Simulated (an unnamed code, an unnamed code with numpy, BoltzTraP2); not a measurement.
# Strain and the band edges of ZrC (invented, zincblende type), part 2 of 2

Aim: how do the band edges of ZrC (invented, zincblende type) move and split under small strains? The cell was relaxed beforehand at this level; its volume lies 28.1 % under that of the starting entry.

unnamed code; DFT PBE, scalar-relativistic, plane waves, PAW.

So far. Step 6 (Strained cell: along z, +0.5 %): At this level the gap is 0.47 eV on the k-mesh of the self-consistent run, which can miss the band edges. Step 7 (Strained cell: along z, -0.5 %): The run ends at a pressure of 0.74 GPa.

**9. Strained cell: shear along [111], -0.5 %**

The cell differs from the one that the last finished run ended in (a 3.618 → 3.582 Å, b 3.618 → 3.582 Å, c 3.618 → 3.582 Å, α 59.3 → 60.7°, β 59.3 → 60.7°, γ 59.3 → 60.7°).

Contents of input.yaml:

```yaml
crystal:
  lattice:
    - [-0.025452754, 2.5325490201, 2.5325490201]
    - [2.5325490201, -0.025452754, 2.5325490201]
    - [2.5325490201, 2.5325490201, -0.025452754]
  atoms:
    - { symbol: Zr, position: [0.0, 0.0, 0.0] }
    - { symbol: C, position: [0.75, 0.75, 0.75] }
kpoints:
  mp_grid: { grid: [10, 10, 10] }
hamiltonian:
  xc: pbe
scf:
  occupations: { method: gaussian, width: 0.01 }
  n_extra_bands: 7
output:
  forces: true
  stress: true
  eigenvalues: true
  eigenstates:
    kpoints:
      - [0.0, -0.407019189, 0.407019189]
      - [-0.407019189, 0.0, 0.407019189]
      - [-0.407019189, 0.407019189, 0.0]
      - [-0.407019189, 0.185961622, -0.407019189]
      - [-0.407019189, -0.407019189, 0.185961622]
      - [0.185961622, -0.407019189, -0.407019189]
      - [-0.088805063, -0.44176808, 0.352963017]
      - [-0.44176808, -0.088805063, 0.352963017]
      - [-0.088805063, 0.352963017, -0.44176808]
      - [-0.44176808, 0.352963017, -0.088805063]
      - [0.352963017, -0.088805063, -0.44176808]
      - [0.352963017, -0.44176808, -0.088805063]
      - [0.0, 0.416898912, 0.416898912]
      - [0.416898912, 0.0, 0.416898912]
      - [0.416898912, 0.416898912, 0.0]
      - [0.0, 0.5, 0.5]
      - [0.5, 0.0, 0.5]
      - [0.5, 0.5, 0.0]
  write_potential: true
  volumetric_format: npy
relax:
  adjacent_minimum: "off"
  f_tol: 0.002
  max_steps: 30
```

Started as:

```
$ dft run input.yaml --threads 2 --pin off --max-ram 5120MiB --backend cpu --events-out ev --progress --plain --runs-dir out
```

It took 7.8 s on 2 threads of Arm Neoverse V2, shared host; peak memory 0.37 GiB.

From the run's Fermi level; bands 1 to 8 are filled. Levels at the listed points:

```csv
k1,k2,k3,band 6 (eV),band 7 (eV),band 8 (eV),band 9 (eV),band 10 (eV),band 11 (eV)
0,-0.407,0.407,-3.491,-0.5816,-0.5052,0.2374,3.525,3.809
-0.407,0,0.407,-3.491,-0.5816,-0.5052,0.2374,3.525,3.809
-0.407,0.407,0,-3.491,-0.5816,-0.5052,0.2374,3.525,3.809
-0.407,0.186,-0.407,-3.485,-0.5985,-0.4826,0.2376,3.513,3.796
-0.407,-0.407,0.186,-3.485,-0.5985,-0.4826,0.2376,3.513,3.796
0.186,-0.407,-0.407,-3.485,-0.5985,-0.4826,0.2376,3.513,3.796
-0.0888,-0.4418,0.353,-3.322,-0.9895,-0.3351,0.2384,3.151,4.084
-0.4418,-0.0888,0.353,-3.322,-0.9895,-0.3351,0.2384,3.151,4.084
-0.0888,0.353,-0.4418,-3.322,-0.9895,-0.3351,0.2384,3.151,4.084
-0.4418,0.353,-0.0888,-3.322,-0.9895,-0.3351,0.2384,3.151,4.084
0.353,-0.0888,-0.4418,-3.322,-0.9895,-0.3351,0.2384,3.151,4.084
0.353,-0.4418,-0.0888,-3.322,-0.9895,-0.3351,0.2384,3.151,4.084
0,0.4169,0.4169,-3.87,-0.5194,-0.4898,0.3638,4.087,4.789
0.4169,0,0.4169,-3.87,-0.5194,-0.4898,0.3638,4.087,4.789
0.4169,0.4169,0,-3.87,-0.5194,-0.4898,0.3638,4.087,4.789
0,0.5,0.5,-3.888,-0.2633,-0.2417,0.3954,4.201,4.352
0.5,0,0.5,-3.888,-0.2633,-0.2417,0.3954,4.201,4.352
0.5,0.5,0,-3.888,-0.2633,-0.2417,0.3954,4.201,4.352
```

The relaxation ends 0.5 meV an atom lower, with a largest force component of 3.0e-4 eV/Å.

**10. Deformation potentials**

Levels of different cells share no zero. Differences between bands need none; single edges are taken against the potential at the nuclei and a deep semicore band.

This step: DFT PBE, scalar-relativistic, plane waves, PAW (unnamed code with numpy post-processing).

This step gave:

| Property | Result |
| --- | --- |
| bulk modulus | 146.6 GPa |
| conduction volume potential | 3.916 eV, from the deepest semicore band |
| valence volume potential | 3.203 eV, from the deepest semicore band |
| C11 | 174.4 GPa |
| C12 | 132.6 GPa |
| C44 | 53.6 GPa |
| Ξu of the Δ valleys | -6.249 eV, Herring-Vogt Xi_u of that conduction valley |
| volume deformation potential of the gap | 0.712 eV, dE_gap/dlnV |
| pressure coefficient of the gap | -4.9 meV/GPa |

Central differences at +-0.005; hydro per unit volume strain; trig: xy = yz = xz; mean over a degenerate set; potential at the nuclei: smooth potential under a Gaussian of 0.2 Å, mean over atoms; neither reference gives absolute potentials. Deformation, by row:

```csv
strain,band,point,kx (Å⁻¹),ky (Å⁻¹),kz (Å⁻¹),"dE/d(strain), from the electrostatic potential at the nuclei (eV)",the same from the deepest semicore band (eV),lowest branch less the mean (eV),highest branch less the mean (eV)
hydro,conduction,"(0,-0.59,-0.41)",-1.234,-0.23,0.23,3.746,4.068,-,-
hydro,conduction,"(0.09,-0.56,-0.35)",1.234,-0.363,0.144,3.593,3.916,-,-
hydro,conduction,Γ-X 0.83,1.029,0,0,3.411,3.733,-,-
hydro,valence,X,-1.234,0,0,2.881,3.203,0,0
zz,conduction,"(0,-0.59,-0.41)",-1.234,-0.23,0.23,4.846,5.168,-,-
zz,conduction,"(0,-0.59,-0.41)",-0.23,0.23,-1.234,1.552,1.874,-,-
zz,conduction,"(0.09,-0.56,-0.35)",1.234,-0.363,0.144,3.382,3.704,-,-
zz,conduction,"(0.09,-0.56,-0.35)",1.234,0.144,-0.363,6.158,6.48,-,-
zz,conduction,"(0.09,-0.56,-0.35)",-0.363,0.144,1.234,1.247,1.569,-,-
zz,conduction,Γ-X 0.83,1.029,0,0,5.497,5.819,-,-
zz,conduction,Γ-X 0.83,0,0,1.029,-0.752,-0.43,-,-
zz,valence,X,-1.234,0,0,1.825,2.147,-1.964,1.964
zz,valence,X,0,0,-1.234,5.035,5.356,0,0
trig,conduction,"(0,-0.59,-0.41)",-1.234,-0.23,0.23,-0.2,-0.194,-,-
trig,conduction,"(0,-0.59,-0.41)",0.23,-1.234,0.23,0.111,0.116,-,-
trig,conduction,"(0.09,-0.56,-0.35)",1.234,-0.363,0.144,-0.576,-0.571,-,-
trig,conduction,Γ-X 0.83,1.029,0,0,-0.037,-0.032,-,-
trig,valence,X,-1.234,0,0,0.024,0.03,-2.773,2.773
```

One per cent more volume, by uniform scaling, moves the gap of 0.48 eV by +7 meV.

**11. What came out**

| Item | Value |
| --- | --- |
| bulk modulus | 146.6 GPa |
| conduction volume potential | 3.916 eV, from the deepest semicore band |
| valence volume potential | 3.203 eV, from the deepest semicore band |
| C11 | 174.4 GPa |
| C12 | 132.6 GPa |
| C44 | 53.6 GPa |
| Ξu of the Δ valleys | -6.249 eV, Herring-Vogt Xi_u of that conduction valley |
| volume deformation potential of the gap | 0.712 eV, dE_gap/dlnV |
| pressure coefficient of the gap | -4.9 meV/GPa |

**Reading.** The gap changes by 0.71 eV per unit of uniform volume strain, and by -5 meV per GPa of hydrostatic pressure. Uniform shrinking of the cell narrows the gap. Strain of the matching symmetry splits the higher Γ–X valleys, which are nearly empty at low doping. Differences between bands need no reference. Shifts of a single edge depend on the reference, and neither one used here is absolute. Spin–orbit coupling is left out, which can shift and split bands of the heavier elements. The structure was built on a prototype and is not known to exist; its stability against other structures was not tested.

[Launcher and loader lines and one remark on files are left out of these logs.]

[Logs are printed without paths, hosts, clocks, repeated set-up lines and the standing remarks that a program may print on its own settings, such as how far it seeks lower states.]

[Hosts, paths, dates, database ids (printed as entryN), source tags and the programs' standing remarks are cut or masked in the printed files.]
